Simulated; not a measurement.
Computed results, one entry a study.

```xyz
3
Lattice="-3.394 3.394 2.266 3.394 -3.394 2.266 3.394 3.394 -2.266" Properties=species:S:1:pos:R:3 pbc="T T T" subject="RbTi2: relaxing a made-up structure" method="DFT, r2SCAN, plane-wave PAW, files of the set soft_1, scalar-relativistic, no spin, cell and ions relaxed at zero pressure; PAW set soft_1 (and 1 further level or step)" program="unnamed code" settings_of_one_run="cutoff 500 eV, 7×7×7 k-mesh, Fermi-Dirac occupations, smearing width 0.05 eV, PAW set soft 1" cost="2 runs, 26 s in all on 4 threads of AMD EPYC 9R45 (Zen 5), shared host (the runs of this entry)" notes="Bands cross the Fermi level, so it is a metal or semimetal at this level. The electron count is odd, which forces that without spin polarisation or a larger cell. The runs have no spin, and magnetism wasn’t tested." space_group_relaxed="I4/mmm" conventional_cell="a = 6.789, b = 6.789, c = 4.532 Å; α = 90.0°, β = 90.0°, γ = 90.0°" volume_per_atom="34.81 Å³ (guess 40.33)"
Rb    0.000    0.000    2.266
Ti    3.394    0.000    1.133
Ti    0.000    3.394    1.133
```

```xyz
3
Lattice="3.592 0.000 0.000 0.000 3.592 0.000 0.000 0.000 7.192" Properties=species:S:1:pos:R:3 pbc="T T T" subject="A hypothetical structure for RbTi2" method="DFT, r2SCAN, plane-wave PAW, files of the set soft_1, scalar-relativistic, no spin, cell and ions relaxed at zero pressure; PAW set soft_1 (and 1 further level or step)" program="unnamed code" settings_of_one_run="cutoff 500 eV, 5×5×7 k-mesh, Fermi-Dirac occupations, smearing width 0.05 eV, PAW set soft 1" cost="2 runs, 27 s in all on 4 threads of AMD EPYC 9R45 (Zen 5), shared host (the runs of this entry)" notes="Bands cross the Fermi level, so it is a metal or semimetal at this level. The electron count is odd, which forces that without spin polarisation or a larger cell. The runs have no spin, and magnetism wasn’t tested." space_group_relaxed="P4/mmm" conventional_cell="a = 3.592, b = 3.592, c = 7.192 Å; α = 90.0°, β = 90.0°, γ = 90.0°" volume_per_atom="30.94 Å³ (guess 41.91)"
Rb    0.000    0.000    0.000
Ti    0.000    1.796    3.596
Ti    1.796    0.000    3.596
```

[Logs are printed without paths, hosts, clocks, repeated set-up lines and the standing remarks that a program may print on its own settings, such as how far it seeks lower states.]

[Hosts, paths, dates, database ids (printed as entryN), source tags and the programs' standing remarks are cut or masked in the printed files.]
